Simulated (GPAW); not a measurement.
# 1T-MgBr2 monolayer: simulated STM images

Wanted: filled- and empty-state images of 1T-MgBr2 monolayer, with its work function.

Program: GPAW 26.7.0. Level of theory: GPAW, PAW setups; layer in a repeated cell with vacuum, relaxation of atoms and in-plane cell, in the first sound run; inputs show where later runs differ. Results are calculated unless marked as measured.

## Step 1: The structure

The cell holds 3 atoms: 2 Br and 1 Mg. Cell: a = 3.880 Å, b = 3.880 Å, c = 16.476 Å, α = 90.0°, β = 90.0°, γ = 120.0°. Vacuum lies along c.

Structure file:

```cif
data_structure
_symmetry_space_group_name_H-M 'P 1'
_symmetry_Int_Tables_number 1
_cell_length_a 3.8800
_cell_length_b 3.8800
_cell_length_c 16.4762
_cell_angle_alpha 90.000
_cell_angle_beta 90.000
_cell_angle_gamma 120.000
_cell_volume 214.81
loop_
_atom_site_label
_atom_site_type_symbol
_atom_site_fract_x
_atom_site_fract_y
_atom_site_fract_z
_atom_site_occupancy
Br1 Br 0.66667 0.33333 0.42486 1
Mg2 Mg 0.00000 0.00000 0.50000 1
Br3 Br 0.33333 0.66667 0.57515 1
```

## Step 2: Relaxation

The atoms are relaxed first, since the surface dipole, and with it the work function, follows the positions of the outer layers.

Input file run.py:

```python
import json
import numpy as np
from ase import Atoms
from ase.filters import FrechetCellFilter
from ase.optimize import BFGS
from gpaw import GPAW, PW

slab = Atoms(
    ['Br', 'Mg', 'Br'],
    positions=[
        [1.94000, 1.12006, 7.00000],
        [0.00000, 0.00000, 8.23811],
        [-0.00000, 2.24012, 9.47621]],
    cell=[[3.88, 0.0, 0.0], [-1.94, 3.36018, 0.0], [0.0, 0.0, 16.4762]],
    pbc=[True, True, True])

slab.calc = GPAW(mode=PW(600), xc='PBE', kpts={'size': (9, 9, 1), 'gamma': True},
                 occupations={'name': 'fermi-dirac', 'width': 0.05}, nbands='200%',
                 convergence={'density': 1e-05}, maxiter=200,
                 symmetry={'tolerance': 1e-3}, txt='slab.txt')
result = {}
# The in-plane cell is free; stress needs a cell that repeats along all three vectors
path = []
opt = BFGS(FrechetCellFilter(slab, mask=[1, 1, 0, 0, 0, 1]), maxstep=0.2)
opt.attach(lambda: path.append((slab.get_potential_energy(), slab.positions.tolist(), slab.get_forces().tolist())))
result['relaxed'] = bool(opt.run(fmax=0.02, steps=45))
result['path'] = path
result['cell'] = slab.cell.tolist()
print('in-plane lattice', slab.cell.cellpar().round(4)[[0, 1, 5]])
energy = slab.get_potential_energy()
fermi = slab.calc.get_fermi_level()
v = slab.calc.get_electrostatic_potential().mean((0, 1)) - fermi
n = slab.calc.get_pseudo_density().mean((0, 1))
L = slab.cell[2, 2]
z = np.arange(len(v)) * L / len(v)
low, high = slab.positions[:, 2].min(), slab.positions[:, 2].max()
below, above = np.interp([low - 4.8, high + 4.8], z, v)
slopes = [np.interp(x, z, np.gradient(v, z)) for x in (low - 4.8, high + 4.8)]
eps = np.array([[slab.calc.get_eigenvalues(k, s) for k in range(len(slab.calc.get_ibz_k_points()))]
                for s in range(slab.calc.get_number_of_spins())]) - fermi
top, bottom = eps[eps < 0].max(), eps[eps > 0].min()
dipole = slab.get_dipole_moment()[2]
print(f'energy {energy:.4f} eV, Fermi level {fermi:.4f} eV, dipole {dipole:.5f} e A')
print(f'potential 4.8 A off the faces, from the Fermi level: lower {below:.4f} eV, upper {above:.4f} eV')
print(f'slope of the potential there: lower {slopes[0]:.5f}, upper {slopes[1]:.5f} eV/A')
print(f'nearest levels on the mesh: {top:.4f} and {bottom:.4f} eV')
print('magnetic moment', round(slab.get_magnetic_moment(), 3))
result.update(energy=energy, fermi=fermi, dipole=dipole, below=below, above=above, slopes=slopes, edges=[top, bottom],
              z=z.tolist(), v=v.tolist(), n=n.tolist(), positions=slab.positions.tolist(),
              forces=slab.get_forces(apply_constraint=False).tolist(), moments=slab.get_magnetic_moments().tolist())
json.dump(result, open('result.json', 'w'))
```

Started as:

```console
$ OMP_NUM_THREADS=1 OPENBLAS_NUM_THREADS=1 python run.py
```

Log:

```text
Step          Energy          fmax
BFGS:    0       -8.915502        1.882427
BFGS:    1       -9.039526        1.576785
BFGS:    2       -9.332455        0.433813
BFGS:    3       -9.349674        0.240445
BFGS:    4       -9.354517        0.291036
BFGS:    5       -9.361466        0.316121
BFGS:    6       -9.373364        0.286392
BFGS:    7       -9.384392        0.171692
BFGS:    8       -9.389785        0.071714
BFGS:    9       -9.390678        0.009255
in-plane lattice [  3.8781   3.8781 120.    ]
energy -9.3907 eV, Fermi level -2.2367 eV, dipole 0.00008 e A
potential 4.8 A off the faces, from the Fermi level: lower 5.3712 eV, upper 5.3709 eV
slope of the potential there: lower 0.00007, upper 0.00011 eV/A
nearest levels on the mesh: -2.0454 and 2.7312 eV
magnetic moment 0.0
```

It took 2.5 min on 1 thread of AMD EPYC 9B45 (Zen 5), shared host; peak memory 0.33 GiB.

This step gave:

```
dipole along the normal                    : 8.35e-5 e·Å
levels nearest the Fermi level on the mesh : -2.045, 2.731 eV from the Fermi level
```

Electrostatic potential energy of an electron (without an applied field's), less the Fermi level, planar mean against z:

```csv
z (Å),"electrostatic potential energy of an electron (without an applied field's), less the Fermi level, planar mean (eV)"
0.0,5.37
0.5,5.37
1.0,5.37
1.5,5.37
2.0,5.37
2.5,5.37
3.0,5.37
3.5,5.37
4.0,5.36
4.5,5.34
5.0,5.20
5.5,4.50
6.0,1.15
6.5,-8.79
7.0,-8.98
7.5,-2.54
8.0,-4.77
8.5,-4.59
9.0,-2.61
9.5,-9.40
10.0,-8.28
10.5,1.42
11.0,4.56
11.5,5.21
12.0,5.34
12.5,5.36
13.0,5.37
13.5,5.37
14.0,5.37
14.5,5.37
15.0,5.37
15.5,5.37
16.0,5.37
```

The pseudo valence density, planar mean oscillates, so the rows of the table below give means over windows of 1 Å about each position, cut where the curve ends. Its maxima inside the range that stand out by 2 % of the span (Å: e/Å³): 7.0: 0.339, 8.2: 1.09, 9.4: 0.339. Its minima: 7.6: 0.238, 8.9: 0.238.

Table of pseudo valence density, planar mean by z; means over each step:

```csv
z (Å),"pseudo valence density, planar mean (e/Å³)"
3,2.6e-5
4,6.3e-4
5,0.0153
6,0.194
7,0.309
8,0.630
9,0.335
10,0.290
11,0.0656
12,0.00281
13,1.2e-4
14,5.0e-6
```

The relaxation lowered the energy of the cell by 0.475 eV (energies extrapolated to zero smearing; the optimiser's log prints free energies). The largest force left on a free atom is 0.0093 eV/Å.

## Step 3: The slab's potential

The work function is the vacuum plateau of the electrostatic potential less the Fermi level; a dipole layer lets the two faces have plateaus of their own.

This step: GPAW, PAW setups; slab in vacuum (GPAW 26.7.0).

The cell differs from the one that the last finished run ended in (c 16.476 → 17.020 Å).

Input file run.py:

```python
import json
import numpy as np
from ase import Atoms
from ase.dft.stm import STM
from gpaw import GPAW, PW

slab = Atoms(
    ['Br', 'Mg', 'Br'],
    positions=[
        [1.93905, 1.11951, 7.00000],
        [0.00000, 0.00000, 8.50980],
        [-0.00000, 2.23902, 10.01960]],
    cell=[[3.8781, 0.0, 0.0], [-1.93905, 3.35854, 0.0], [0.0, 0.0, 17.0196]],
    pbc=[True, True, False])

slab.calc = GPAW(mode=PW(400), xc='PBE', kpts={'size': (9, 9, 1), 'gamma': True},
                 occupations={'name': 'fermi-dirac', 'width': 0.05}, nbands='200%',
                 convergence={'density': 1e-05}, maxiter=200,
                 poissonsolver={'dipolelayer': 'xy'},
                 symmetry={'tolerance': 1e-3}, txt='slab.txt')
result = {}
energy = slab.get_potential_energy()
fermi = slab.calc.get_fermi_level()
v = slab.calc.get_electrostatic_potential().mean((0, 1)) - fermi
n = slab.calc.get_pseudo_density().mean((0, 1))
L = slab.cell[2, 2]
z = np.arange(len(v)) * L / len(v)
low, high = slab.positions[:, 2].min(), slab.positions[:, 2].max()
below, above = np.interp([low - 4.8, high + 4.8], z, v)
slopes = [np.interp(x, z, np.gradient(v, z)) for x in (low - 4.8, high + 4.8)]
eps = np.array([[slab.calc.get_eigenvalues(k, s) for k in range(len(slab.calc.get_ibz_k_points()))]
                for s in range(slab.calc.get_number_of_spins())]) - fermi
top, bottom = eps[eps < 0].max(), eps[eps > 0].min()
dipole = slab.get_dipole_moment()[2]
print(f'energy {energy:.4f} eV, Fermi level {fermi:.4f} eV, dipole {dipole:.5f} e A')
print(f'potential 4.8 A off the faces, from the Fermi level: lower {below:.4f} eV, upper {above:.4f} eV')
print(f'slope of the potential there: lower {slopes[0]:.5f}, upper {slopes[1]:.5f} eV/A')
print(f'nearest levels on the mesh: {top:.4f} and {bottom:.4f} eV')
print('magnetic moment', round(slab.get_magnetic_moment(), 3))
result.update(energy=energy, fermi=fermi, dipole=dipole, below=below, above=above, slopes=slopes, edges=[top, bottom],
              z=z.tolist(), v=v.tolist(), n=n.tolist(), positions=slab.positions.tolist(),
              forces=slab.get_forces(apply_constraint=False).tolist(), moments=slab.get_magnetic_moments().tolist())

# Images need the states of the whole zone, up to time reversal
slab.calc = slab.calc.fixed_density(symmetry={'point_group': False}, txt='states.txt', nbands='320%',
                                    convergence={'bands': 'CBM+2.3'})
stm = STM(slab)
result['stm'] = []
for bias in [-1.5, 2.0]:
    height = high + 3.0
    current = stm.get_averaged_current(bias, height)
    x, y, h = stm.scan(bias, current)
    i, f = divmod(height / L * stm.ldos.shape[2], 1)
    I = abs((1 - f) * stm.ldos[:, :, int(i)] + f * stm.ldos[:, :, int(i) + 1])
    print(f'bias {bias} V: mean current at 3.0 A {current:.4e}, corrugation {np.ptp(h):.4f} A')
    result['stm'].append(dict(bias=bias, current=current, h=(h - high).tolist(), I=I.tolist()))
json.dump(result, open('result.json', 'w'))
```

Log:

```text
energy -9.3315 eV, Fermi level -1.9116 eV, dipole -0.00003 e A
potential 4.8 A off the faces, from the Fermi level: lower 4.9460 eV, upper 4.9460 eV
slope of the potential there: lower -0.00001, upper 0.00001 eV/A
nearest levels on the mesh: -2.4704 and 2.3057 eV
magnetic moment 0.0
bias -1.5 V: mean current at 3.0 A 0.0000e+00, corrugation 0.0000 A
bias 2.0 V: mean current at 3.0 A 0.0000e+00, corrugation 0.0000 A
```

Elapsed: 39 s, on 1 thread; peak memory 0.36 GiB.

Numbers from this step:

```yaml
dipole_along_the_normal: -2.54e-5 e·Å
levels_nearest_the_fermi_level_on_the_mesh: -2.470, 2.306 eV from the Fermi level
upper_work_function: 4.946 eV
lower_work_function: 4.946 eV
upper_ionisation_energy: 7.416 eV
```

The electrostatic potential energy of an electron (without an applied field's), less the Fermi level, planar mean by z:

z (Å), electrostatic potential energy of an electron (without an applied field's), less the Fermi level, planar mean (eV) and a bar from the least value:
```
      0.0        4.9 ##############################
      0.5        4.9 ##############################
      1.0        4.9 ##############################
      1.5        4.9 ##############################
      2.0        4.9 ##############################
      2.5        4.9 ##############################
      3.0        4.9 ##############################
      3.5        4.9 ##############################
      4.0        4.9 ##############################
      4.5        4.9 ##############################
      5.0        4.9 ##############################
      5.5        4.6 #############################
      6.0        3.1 ###########################
      6.5       -3.1 ################
      7.0      -12.0 
      7.5       -5.5 ############
      8.0       -3.2 ################
      8.5       -6.2 ##########
      9.0       -3.4 ###############
      9.5       -5.2 ############
     10.0      -12.1 
     10.5       -3.6 ###############
     11.0        3.0 ###########################
     11.5        4.6 #############################
     12.0        4.9 ##############################
     12.5        4.9 ##############################
     13.0        4.9 ##############################
     13.5        4.9 ##############################
     14.0        4.9 ##############################
     14.5        4.9 ##############################
     15.0        4.9 ##############################
     15.5        4.9 ##############################
     16.0        4.9 ##############################
     16.5        4.9 ##############################
```

The pseudo valence density, planar mean by z:

```csv
z (Å),"pseudo valence density, planar mean (e/Å³)"
0.00,0
0.64,0
1.06,0
1.70,0
2.34,1.8e-6
2.98,5.7e-6
3.40,2.4e-5
4.04,1.9e-4
4.68,0.00148
5.32,0.0116
5.74,0.0452
6.38,0.245
7.02,0.300
7.45,0.335
8.08,0.343
8.72,0.768
9.36,0.281
9.79,0.331
10.42,0.307
11.06,0.0870
11.49,0.0230
12.13,0.00293
12.76,3.8e-4
13.40,5.1e-5
13.83,1.4e-5
14.47,0
15.10,1.1e-6
15.74,0
16.17,0
16.81,0
```

The layer is gapped, so the Fermi level lies somewhere inside the gap, set by smearing and numerics, and these work functions are no property of the material; the band edges below the vacuum level are. The potential is flat to 1.4e-5 eV/Å where it is read, so the vacuum is wide enough. At -1.5 and 2 V the search found no usable constant-current contour near the set height, since the window lies inside the gap and carries no current, so the printed corrugation is no image; it is left out.

## Step 4: A changed run

One more run, with changed settings.

Edit run.py of step 3 so:

```diff
@@ -3,3 +3,2 @@
 from ase import Atoms
-from ase.dft.stm import STM
 from gpaw import GPAW, PW
@@ -17,3 +16,3 @@
                  occupations={'name': 'fermi-dirac', 'width': 0.05}, nbands='200%',
-                 convergence={'density': 1e-05}, maxiter=200,
+                 convergence={'density': 1e-05}, maxiter=3,
                  poissonsolver={'dipolelayer': 'xy'},
@@ -42,16 +41,2 @@
               forces=slab.get_forces(apply_constraint=False).tolist(), moments=slab.get_magnetic_moments().tolist())
-
-# Images need the states of the whole zone, up to time reversal
-slab.calc = slab.calc.fixed_density(symmetry={'point_group': False}, txt='states.txt', nbands='320%',
-                                    convergence={'bands': 'CBM+2.3'})
-stm = STM(slab)
-result['stm'] = []
-for bias in [-1.5, 2.0]:
-    height = high + 3.0
-    current = stm.get_averaged_current(bias, height)
-    x, y, h = stm.scan(bias, current)
-    i, f = divmod(height / L * stm.ldos.shape[2], 1)
-    I = abs((1 - f) * stm.ldos[:, :, int(i)] + f * stm.ldos[:, :, int(i) + 1])
-    print(f'bias {bias} V: mean current at 3.0 A {current:.4e}, corrugation {np.ptp(h):.4f} A')
-    result['stm'].append(dict(bias=bias, current=current, h=(h - high).tolist(), I=I.tolist()))
 json.dump(result, open('result.json', 'w'))
```

Log:

```text
gpaw.KohnShamConvergenceError
```

Run time: 3.9 s. Hardware: 1 thread; peak memory 0.19 GiB.

No converged result was reached; the numbers in the log don't describe the system.

The fault put into the input: too few SCF iterations (maxiter = 3).

## Step 5: Outcome

```json
{
 "work function, both faces (Fermi level placed in the gap by the smearing)": "4.95 eV",
 "ionisation energy from the upper face (highest filled level on the mesh)": "7.42 eV",
 "electron affinity from the upper face (lowest empty Kohn-Sham level on the mesh)": "2.64 eV",
 "dipole along the normal": "-2.5e-5 e Å, near the numerical noise"
}
```

**Reading.** With plane waves and PBE the ionisation energy from the upper face is 7.42 eV and the Kohn-Sham electron affinity 2.64 eV. The levels nearest the Fermi level on the mesh lie 4.78 eV apart, so the slab is gapped there: the smearing puts the Fermi level inside the gap, and from either face the ionisation energy is the work function plus 2.5 eV. Both are Kohn-Sham levels on the mesh, and semilocal gaps are too small, so the affinity tends to come out too large and the ionisation energy too small. The layer's cell and atoms come from the relaxation; spin-orbit coupling and temperature are left out.

[Logs are printed without paths, hosts, clocks, repeated set-up lines and the standing remarks that a program may print on its own settings, such as how far it seeks lower states.]

[Hosts, paths, dates, database ids (printed as entryN), source tags and the programs' standing remarks are cut or masked in the printed files.]
